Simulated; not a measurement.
# BeHg2 (built on the sites of a database entry of CaHg2): a soft mode frozen in, part 2 of 3

Aim: this structure of BeHg2 (built on the sites of a database entry of CaHg2) is to be tested for unstable modes, and one is followed downhill.

DFT LDA, scalar-relativistic, plane waves, norm-conserving pseudopotentials.

So far. Step 4 (The mode frozen in, largest atomic shift 0.6 Å): The run ends at a pressure of -0.32 GPa, with forces up to 0.24 eV/Å. Step 5 (Energy along the mode, all amplitudes (two of the runs …): The lowest of the steps tried is the last one, at 0.6 Å, 24.0 meV/atom below the parent; the bottom of the well need not coincide with a step.

The structure was built from a prototype and need not be the compound's stable phase.

## (6) Relaxation from the frozen mode

Starting from the lowest point found, all atoms and the cell are let go, so that strain and other modes of the same symmetry can join in.

input.yaml reads:

```yaml
crystal:
  lattice:
    - [4.5874008262, 0.0, 0.0]
    - [2.2937004131, 3.9728056528, 0.0]
    - [0.0, 0.0, 6.4221099616]
  atoms:
    - { symbol: Be, position: [-0.1510267686, 0.0755133843, 0.5] }
    - { symbol: Be, position: [0.1510267686, -0.0755133843, 0.0] }
    - { symbol: Hg, position: [0.2134846699, 0.393257665, 0.4999937127] }
    - { symbol: Hg, position: [0.4531819967, 0.2734090016, 0.9999937127] }
    - { symbol: Hg, position: [0.7865153301, 0.606742335, 6.2873e-06] }
    - { symbol: Hg, position: [0.5468180033, 0.7265909984, 0.5000062873] }
kpoints:
  mp_grid: { grid: [9, 9, 6] }
hamiltonian:
  xc: lda
  pseudopotentials: { kind: nc }
scf:
  occupations: { method: methfessel_paxton, width: 0.2 }
output:
  forces: true
  stress: true
  eigenvalues: true
  write_density: true
  write_potential: true
  elf: true
  volumetric_format: npy
relax:
  adjacent_minimum: "off"
  f_tol: 0.002
  max_steps: 120
  cell: { stress_tol: 0.03 }
```

On the command line:

```bash
$ dft run input.yaml --threads 8 --pin off --max-ram 14336MiB --backend cpu --events-out ev --progress --plain --runs-dir out
```

Numbers of over 12 decimals in the logs are rounded to 6 here.

The program printed:

```text
[...]
Crystal: 6 atoms, lattice volume = 117.042 Å³
Basis set: ecut = 1197.300995 eV, 10987 PW (Γ)
Bands: 53, of which v1, the nominal top of the filled ones, is band 44 counted from 1 (43 counted from 0)
Symmetry: 8 space group operations
[...]
k-points: 100 of 486
[...]
SCF iter   1: F=—  HF=-18898.542543 eV  |F-HF|=—  |Δ(HF+E_count)|=         —  Δρ=5.21e-2  dr2=5.10e0  ethr=3.10e-3  ⟨swp⟩=9.2  Hψ=24090  notcnv=0
[...]
SCF iter   8: F=-18896.946300 eV  HF=-18896.946300 eV  |F-HF|=1.35e-8  |Δ(HF+E_count)|=   4.76e-8  S|Δr|=    0.00e0  Δρ=5.51e-6  dr2=4.17e-8  ethr=1.14e-10  ⟨swp⟩=20.0  Hψ=51823  notcnv=0
SCF 1 converged in 8 iterations: F = -18896.946300 eV  dr2 = 4.17e-8
relax step   1: F+E_penalty+E_count = -18896.94629967 eV  Δ(F+E_penalty+E_count) = +0.000e0 eV  max|allowed force component| = 2.087e-1 eV/Å  Δτ_max = 0.0000 Å  P = -0.320 GPa  Ω = 117.042 Å³  (8 SCF iters, dr2 threshold 1.00e-7 eV, accepted)
Crystal: 6 atoms, lattice volume = 111.845 Å³
Basis set: ecut = 1197.300995 eV, 10477 PW (Γ)
[...]
SCF iter   6: F=-18897.070401 eV  HF=-18897.070401 eV  |F-HF|=1.01e-7  |Δ(HF+E_count)|=   2.61e-7  S|Δr|=    0.00e0  Δρ=1.55e-5  dr2=2.59e-7  ethr=6.82e-10  ⟨swp⟩=14.8  Hψ=51636  notcnv=0
SCF 2 converged in 6 iterations: F = -18897.070401 eV  dr2 = 2.59e-7
relax step   2: F+E_penalty+E_count = -18897.07040065 eV  Δ(F+E_penalty+E_count) = -1.241e-1 eV  max|allowed force component| = 1.207e-1 eV/Å  Δτ_max = 0.0832 Å  P = +0.323 GPa  Ω = 111.845 Å³  energy of the carried Pulay correction = +3.062e-4 eV  (6 SCF iters, dr2 threshold 6.00e-7 eV, accepted)
Crystal: 6 atoms, lattice volume = 109.247 Å³
Basis set: ecut = 1197.300995 eV, 10223 PW (Γ)
[...]
SCF iter   7: F=-18897.132381 eV  HF=-18897.132381 eV  |F-HF|=1.97e-7  |Δ(HF+E_count)|=   1.23e-6  S|Δr|=    0.00e0  Δρ=2.59e-5  dr2=2.79e-7  ethr=6.82e-10  ⟨swp⟩=12.6  Hψ=55088  notcnv=0
SCF 3 converged in 7 iterations: F = -18897.132381 eV  dr2 = 2.79e-7
relax step   3: F+E_penalty+E_count = -18897.13238103 eV  Δ(F+E_penalty+E_count) = -6.198e-2 eV  max|allowed force component| = 4.150e-2 eV/Å  Δτ_max = 0.1955 Å  P = -0.413 GPa  Ω = 109.247 Å³  energy of the carried Pulay correction = +4.647e-4 eV  (7 SCF iters, dr2 threshold 6.00e-7 eV, accepted)
[...]
relax step   4: F+E_penalty+E_count = -18897.13753716 eV  Δ(F+E_penalty+E_count) = -5.156e-3 eV  max|allowed force component| = 1.255e-2 eV/Å  Δτ_max = 0.0139 Å  P = -0.057 GPa  Ω = 109.719 Å³  energy of the carried Pulay correction = +4.356e-4 eV  (5 SCF iters, dr2 threshold 6.00e-7 eV, accepted)
[...]
relax step   5: F+E_penalty+E_count = -18897.13769214 eV  Δ(F+E_penalty+E_count) = -1.550e-4 eV  max|allowed force component| = 3.697e-3 eV/Å  Δτ_max = 0.0058 Å  P = +0.024 GPa  Ω = 109.597 Å³  energy of the carried Pulay correction = +4.431e-4 eV  (6 SCF iters, dr2 threshold 3.04e-8 eV, accepted)
[...]
relax step   6: F+E_penalty+E_count = -18897.13771239 eV  Δ(F+E_penalty+E_count) = -2.025e-5 eV  max|allowed force component| = 2.350e-3 eV/Å  Δτ_max = 0.0020 Å  P = -0.077 GPa  Ω = 109.689 Å³  energy of the carried Pulay correction = +4.374e-4 eV  (5 SCF iters, dr2 threshold 1.00e-8 eV, accepted)
[...]
relax step   7: F+E_penalty+E_count = -18897.13774198 eV  Δ(F+E_penalty+E_count) = -2.959e-5 eV  max|allowed force component| = 9.446e-4 eV/Å  Δτ_max = 0.0006 Å  P = +0.006 GPa  Ω = 109.616 Å³  energy of the carried Pulay correction = +4.419e-4 eV  (4 SCF iters, dr2 threshold 2.96e-8 eV, accepted)
[...]
SCF iter   6: F=-18897.137499 eV  HF=-18897.137499 eV  |F-HF|=3.64e-12  |Δ(HF+E_count)|=  1.46e-11  S|Δr|=    0.00e0  Δρ=7.37e-8  dr2=4.03e-12  ethr=1.00e-12  ⟨swp⟩=9.3  Hψ=31409  notcnv=0
SCF 8 converged in 6 iterations: F = -18897.137499 eV  dr2 = 4.03e-12
relax step   8: F+E_penalty+E_count = -18897.13749895 eV  Δ(F+E_penalty+E_count) = +2.430e-4 eV  max|allowed force component| = 9.374e-4 eV/Å  Δτ_max = 0.0000 Å  P = +0.005 GPa  Ω = 109.616 Å³  stress off target by 1.23e-2 GPa  SCF on the basis re-selected at this cell (its energy is not comparable with the rows above)  (6 SCF iters)
basis re-selected at this cell: Δ(F+E_penalty+E_count) = +2.430e-4 eV, ΔP = -0.001 GPa vs the last step (what re-selecting the basis moved, of the pressure what is left beyond the Pulay correction that the steps carried, after the strain that the cell walked since its last selection, with what the two solves' SCF thresholds leave and, on support functions, any second-order correction that the steps lacked; it is no measure of the basis error at this ecutwfc). The dense FFT grid was sized anew with the basis: this SCF ran on 54×54×72 points, the steps before it on 54×54×75, so part of this shift can come from that change (see relax.cell in the input reference). [rest of the remark cut]
SCF converged after 6 iterations
[...]
Free energy (F): -18897.137499 eV
[...]
Internal energy: -18897.139064 eV  (E = F + TS)
E sigma→0 (E₀):  -18897.137890 eV
Entropy (-TS):   0.001565 eV (0.261 meV/atom)
Fermi energy:    14.435830 eV
[...]
--- Forces (eV/Å), atoms counted from 1 ---
  atom   1  Be    -0.00005947     0.00003433     0.00000000
  atom   2  Be     0.00005947    -0.00003433    -0.00000000
  atom   3  Hg     0.00093739    -0.00054120    -0.00000000
  atom   4  Hg     0.00050596    -0.00029212    -0.00000000
  atom   5  Hg    -0.00093739     0.00054120     0.00000000
  atom   6  Hg    -0.00050596     0.00029212     0.00000000
  max |Σ_I F_I| component: 2.78e-17 eV/Å
--- Stress (GPa, compression-positive) ---
        0.009912      -0.004084      -0.000000
       -0.004084       0.005197       0.000000
       -0.000000       0.000000       0.000606
  P = ⅓ Tr σ = 0.0052 GPa (0.052 kbar)
--- Band table (eV; the first three rows and the last of 100) ---
  k-point 0: bands = [... 40 lower, 10.5824, 15.5782, 15.5784, 15.8658, 15.9726, 16.1089, 16.1570, 18.3237, ... 5 higher]
  k-point 1: bands = [... 40 lower, 11.9548, 15.6533, 15.6934, 15.9422, 16.0487, 16.2467, 16.2587, 17.7650, ... 5 higher]
  k-point 2: bands = [... 40 lower, 13.7901, 15.8541, 16.0062, 16.2075, 16.2696, 16.5541, 16.6406, 17.0667, ... 5 higher]
  k-point 99: bands = [... 40 lower, 9.0704, 9.0704, 12.2898, 12.2898, 16.0008, 16.0008, 18.0128, 18.0128, ... 5 higher]
--- Relaxed structure (7 steps of the walk, 7 accepted, 1 SCFs on fresh bases) ---
  F+E_penalty+E_count = -18897.13749895 eV   max|allowed force component| = 9.374e-4 eV/Å   (the final SCF, on the basis selected at the relaxed cell)
  cell:  # Å, volume = 109.6158 Å³
    - [4.633566, -0.024761, 0.0]
    - [2.295339, 3.975644, 0.0]
    - [0.0, 0.0, 5.932152]
  atoms:
    - { symbol: Be, position: [-0.181904, 0.090952, 0.500000] }
    - { symbol: Be, position: [0.181904, -0.090952, 0.0] }
    - { symbol: Hg, position: [0.143523, 0.428239, 0.500000] }
    - { symbol: Hg, position: [0.521409, 0.239296, 1.000000] }
    - { symbol: Hg, position: [0.856477, 0.571761, 3.621065849512136e-17] }
    - { symbol: Hg, position: [0.478591, 0.760704, 0.500000] }
```

It took 3.3 min on 8 threads of Arm Neoverse V1, shared host; peak memory 2.3 GiB.

The steps of the relaxation:

| step | energy less that of the first step (eV) | largest force component (eV/Å) | pressure (GPa) | volume (Å³) |
| --- | --- | --- | --- | --- |
| 1 | 0.0000 | 0.2087 | -0.32 | 117.04 |
| 2 | -0.1241 | 0.1207 | 0.32 | 111.85 |
| 3 | -0.1861 | 0.0415 | -0.41 | 109.25 |
| 4 | -0.1912 | 0.0125 | -0.06 | 109.72 |
| 5 | -0.1914 | 0.0037 | 0.02 | 109.60 |
| 6 | -0.1914 | 0.0024 | -0.08 | 109.69 |
| 7 | -0.1914 | 0.0009 | 0.01 | 109.62 |
| 8* | -0.1912 | 0.0009 | 0.01 | 109.62 |

Relaxation steps marked * repeat the geometry before them on a plane-wave basis chosen anew for their cell, so energy and pressure can jump there.

Forces are held to the 8 operations that the run works with; a distortion that breaks them can't arise in this run.

| conventional cell, symmetrised | before | after | change |
| --- | --- | --- | --- |
| a (Å) | 4.587 | 4.591 | +0.1 % |
| b (Å) | 7.946 | 8.050 | +1.3 % |
| c (Å) | 6.422 | 5.932 | -7.6 % |
| volume (Å³/atom) | 19.51 | 18.27 | -6.3 % |

The atoms that moved most (Å, as changes of fractional coordinates times the final cell):

| atom | dx | dy | dz | length |
| --- | --- | --- | --- | --- |
| Hg5 | 0.244 | -0.141 | 0.000 | 0.282 |
| Hg3 | -0.244 | 0.141 | 0.000 | 0.282 |
| Hg6 | -0.238 | 0.137 | 0.000 | 0.275 |
| Hg4 | 0.238 | -0.137 | 0.000 | 0.275 |
| Be1 | -0.108 | 0.062 | 0.000 | 0.124 |
| Be2 | 0.108 | -0.062 | 0.000 | 0.124 |

The relaxed structure:

```cif
data_structure
_symmetry_space_group_name_H-M 'P 1'
_symmetry_Int_Tables_number 1
_cell_length_a 4.6336
_cell_length_b 4.5907
_cell_length_c 5.9322
_cell_angle_alpha 90.000
_cell_angle_beta 90.000
_cell_angle_gamma 60.306
_cell_volume 109.62
loop_
_atom_site_label
_atom_site_type_symbol
_atom_site_fract_x
_atom_site_fract_y
_atom_site_fract_z
_atom_site_occupancy
Be1 Be 0.81810 0.09095 0.50000 1
Be2 Be 0.18190 0.90905 0.00000 1
Hg3 Hg 0.14352 0.42824 0.50000 1
Hg4 Hg 0.52141 0.23930 0.00000 1
Hg5 Hg 0.85648 0.57176 0.00000 1
Hg6 Hg 0.47859 0.76070 0.50000 1
```

Numbers from this step:

```
pressure        : 0.005238 GPa
volume per atom : 18.27 Å³
```

Valence density in the bc plane of the conventional cell at fractional x = 0.000, with atoms of Be and Hg within 0.2 Å of it. It is the smooth field of the valence electrons, not physical close to the nuclei.

Values in e/Å³, 9 rows by 16 columns, each cell a mean:
```
 0  0  0  1  1  0  0  0  1  1  0  0  0  0  0  0
 0  0  2  8  8  2  0  1  6  9  4  0  0  0  4  1
 0  0  3  9  9  3  0  1  8  9  5  1  0  0  8  2
 0  0  0  2  2  0  0  0  1  2  1  0  0  0  0  0
 0  0  0  0  0  0  0  0  0  0  0  0  0  0  0  0
 0  0  0  0  0  1  3  3  1  0  0  2  4  1  0  0
 0 12  2  0  0  3 10 10  3  0  1  9  9  6  1  0
 0  1  0  0  0  1  6  6  1  0  1  4  7  3  0  0
 0  0  0  0  0  0  0  0  0  0  0  0  0  0  0  0
```
Columns run along b (8.1 Å), rows up along c (5.9 Å), edges of the conventional cell, whose origin can differ from the input's. Atoms in or near the plane, at fractional coordinates: Be at (0.09, 0.25), Be at (0.91, 0.75), Hg at (0.43, 0.25), Hg at (0.24, 0.75), Hg at (0.57, 0.75), Hg at (0.76, 0.25).

Electrostatic potential energy in the bc plane of the conventional cell at fractional x = 0.000, with atoms of Be and Hg within 0.2 Å of it. With pseudopotentials it is smooth inside the atoms' cores, unlike the true potential.

Values in eV, 9 rows by 16 columns, each cell a mean:
```
  16   16   13    6    6   13   16   14    8    4   11   15   16   14   12   13
  11   13  -13 -104 -103  -12   11    1  -74 -122  -36   10   14    3  -24   -9
  10   12  -22 -138 -137  -21   10   -3 -103 -156  -54    8   13   -1  -40  -17
  15   16    9   -6   -6    9   15   12   -1   -9    5   15   16   13    8   10
  16   16   15   16   16   15   14   14   15   15   16   15   14   15   16   16
   9    2    7   14   15    5  -28  -29    4   14   10  -16  -37   -5   13   15
  -7  -52  -18   10   12  -25 -157 -160  -29   10   -4 -118 -177  -68    7   12
   5   -9    1   13   14   -3  -64  -66   -4   13    6  -41  -80  -20   11   14
  15   14   15   16   16   15   11   11   14   16   15   12   11   13   16   16
```
Columns run along b (8.1 Å; values clipped at the 3rd and 97th percentile), rows up along c (5.9 Å), edges of the conventional cell, whose origin can differ from the input's. Atoms in or near the plane, at fractional coordinates: Be at (0.09, 0.25), Be at (0.91, 0.75), Hg at (0.43, 0.25), Hg at (0.24, 0.75), Hg at (0.57, 0.75), Hg at (0.76, 0.25).

ELF in the bc plane of the conventional cell at fractional x = 0.000, with atoms of Be and Hg within 0.2 Å of it. It is the smooth field of the valence electrons, not physical close to the nuclei.

Values in units of 1e-1, 9 rows by 16 columns, each cell a mean:
```
3.0 2.7 2.8 3.5 3.3 2.3 1.8 2.1 3.0 3.5 2.7 2.0 2.2 2.4 2.0 2.4
4.5 3.6 4.5 6.3 6.3 4.4 2.6 3.4 6.3 5.9 5.6 3.2 4.5 2.1 4.2 2.0
4.5 3.7 5.0 5.8 5.8 4.8 2.7 3.7 6.6 4.7 6.1 3.3 4.8 1.9 6.4 3.0
3.5 3.0 3.2 4.4 4.3 2.8 2.0 2.4 3.9 4.5 3.3 2.4 2.7 2.6 1.6 2.2
2.2 2.1 2.1 2.0 1.7 1.6 1.9 1.9 1.7 1.6 1.5 1.8 2.3 2.3 2.2 2.2
2.6 1.4 1.9 3.6 2.8 3.4 5.3 5.3 3.4 2.3 2.8 4.8 5.6 4.2 3.1 4.0
1.9 8.5 3.0 4.7 3.6 5.1 5.5 5.2 5.2 2.7 3.7 6.7 3.9 6.4 3.5 5.1
2.3 2.3 1.7 4.1 3.2 3.9 6.1 6.1 3.9 2.5 3.1 5.7 6.2 4.9 3.3 4.4
2.4 2.1 2.2 2.0 1.7 1.9 2.5 2.5 1.9 1.6 1.7 2.3 2.8 2.6 2.4 2.5
```
Columns run along b (8.1 Å), rows up along c (5.9 Å), edges of the conventional cell, whose origin can differ from the input's. Atoms in or near the plane, at fractional coordinates: Be at (0.09, 0.25), Be at (0.91, 0.75), Hg at (0.43, 0.25), Hg at (0.24, 0.75), Hg at (0.57, 0.75), Hg at (0.76, 0.25).

The distorted start has space group Cmcm; the relaxation ends in Cmcm.

## (7) The new phase in its own primitive cell

The relaxed structure is symmetrised, reduced to its primitive cell and relaxed tightly, as its phonons need.

input.yaml reads:

```yaml
crystal:
  lattice:
    - [2.2953392289, -4.025166622, 0.0]
    - [2.2953392289, 4.025166622, 0.0]
    - [0.0, 0.0, 5.9321520035]
  atoms:
    - { symbol: Be, position: [0.9090481126, 0.0909518874, 0.25] }
    - { symbol: Be, position: [0.0909518874, 0.9090481126, 0.75] }
    - { symbol: Hg, position: [0.5717612608, 0.4282387392, 0.25] }
    - { symbol: Hg, position: [0.7607043983, 0.2392956017, 0.75] }
    - { symbol: Hg, position: [0.4282387392, 0.5717612608, 0.75] }
    - { symbol: Hg, position: [0.2392956017, 0.7607043983, 0.25] }
kpoints:
  mp_grid: { grid: [10, 10, 6] }
hamiltonian:
  xc: lda
  pseudopotentials: { kind: nc }
scf:
  occupations: { method: methfessel_paxton, width: 0.2 }
output:
  forces: true
  stress: true
  eigenvalues: true
relax:
  adjacent_minimum: "off"
  f_tol: 0.001
  max_steps: 60
  cell: { stress_tol: 0.01 }
```

The program printed:

```text
[...]
Crystal: 6 atoms, lattice volume = 109.616 Å³
Basis set: ecut = 1197.300995 eV, 10279 PW (Γ)
Bands: 53, of which v1, the nominal top of the filled ones, is band 44 counted from 1 (43 counted from 0)
Symmetry: 8 space group operations
[...]
k-points: 124 of 600
[...]
cell:  # Å, volume = 109.4486 Å³
    - [2.311906, -4.005869, 0]
    - [2.311906, 4.005869, 0]
    - [0, 0, 5.908990]
  atoms:
    - { symbol: Be, position: [0.909318, 0.090682, 0.25] }
    - { symbol: Be, position: [0.090682, 0.909318, 0.750000] }
    - { symbol: Hg, position: [0.571847, 0.428153, 0.25] }
    - { symbol: Hg, position: [0.762583, 0.237417, 0.750000] }
    - { symbol: Hg, position: [0.428153, 0.571847, 0.750000] }
    - { symbol: Hg, position: [0.237417, 0.762583, 0.25] }
[key lines of the parts left out:]
SCF converged after 5 iterations
Free energy (F): -18897.127762 eV
Fermi energy:    14.453014 eV
P = ⅓ Tr σ = -0.0048 GPa (-0.048 kbar)
```

Elapsed: 2.4 min, on 8 threads; peak memory 2.5 GiB; 18 min of CPU time.

Step by step:

| step | energy less that of the first step (eV) | largest force component (eV/Å) | pressure (GPa) | volume (Å³) |
| --- | --- | --- | --- | --- |
| 1 | 0.0000 | 0.0133 | 0.10 | 109.62 |
| 2 | -0.0007 | 0.0284 | -0.06 | 109.51 |
| 3 | -0.0011 | 0.0146 | -0.01 | 109.40 |
| 4 | -0.0013 | 0.0045 | 0.00 | 109.43 |
| 5 | -0.0013 | 0.0007 | 0.00 | 109.45 |
| 6* | -0.0013 | 0.0007 | 0.00 | 109.45 |

Relaxation steps marked * repeat the geometry before them on a plane-wave basis chosen anew for their cell, so energy and pressure can jump there.

The run keeps the 8 symmetry operations that it works with, so distortions that break them were not tested.

| conventional cell, symmetrised | before | after | change |
| --- | --- | --- | --- |
| a (Å) | 4.591 | 4.624 | +0.7 % |
| b (Å) | 8.050 | 8.012 | -0.5 % |
| c (Å) | 5.932 | 5.909 | -0.4 % |
| volume (Å³/atom) | 18.27 | 18.24 | -0.2 % |

The atoms that moved most (Å, as changes of fractional coordinates times the final cell):

| atom | dx | dy | dz | length |
| --- | --- | --- | --- | --- |
| Hg4 | 0.000 | -0.015 | 0.000 | 0.015 |
| Hg6 | 0.000 | 0.015 | 0.000 | 0.015 |

Final coordinates:

```cif
data_structure
_symmetry_space_group_name_H-M 'P 1'
_symmetry_Int_Tables_number 1
_cell_length_a 4.6251
_cell_length_b 4.6251
_cell_length_c 5.9090
_cell_angle_alpha 90.000
_cell_angle_beta 90.000
_cell_angle_gamma 120.019
_cell_volume 109.45
loop_
_atom_site_label
_atom_site_type_symbol
_atom_site_fract_x
_atom_site_fract_y
_atom_site_fract_z
_atom_site_occupancy
Be1 Be 0.90932 0.09068 0.25000 1
Be2 Be 0.09068 0.90932 0.75000 1
Hg3 Hg 0.57185 0.42815 0.25000 1
Hg4 Hg 0.76258 0.23742 0.75000 1
Hg5 Hg 0.42815 0.57185 0.75000 1
Hg6 Hg 0.23742 0.76258 0.25000 1
```

This step gave:

| Item | Value |
| --- | --- |
| pressure | -0.004777 GPa |
| volume per atom | 18.24 Å³ |

The largest force component left is 0.71 meV/Å and the pressure is -0.005 GPa, within the tolerances set. The cell now holds 18.24 Å³/atom.

[end of part 2 of 3]

[Logs are printed without paths, hosts, clocks, repeated set-up lines and the standing remarks that a program may print on its own settings, such as how far it seeks lower states.]

[Hosts, paths, dates, database ids (printed as entryN), source tags and the programs' standing remarks are cut or masked in the printed files.]
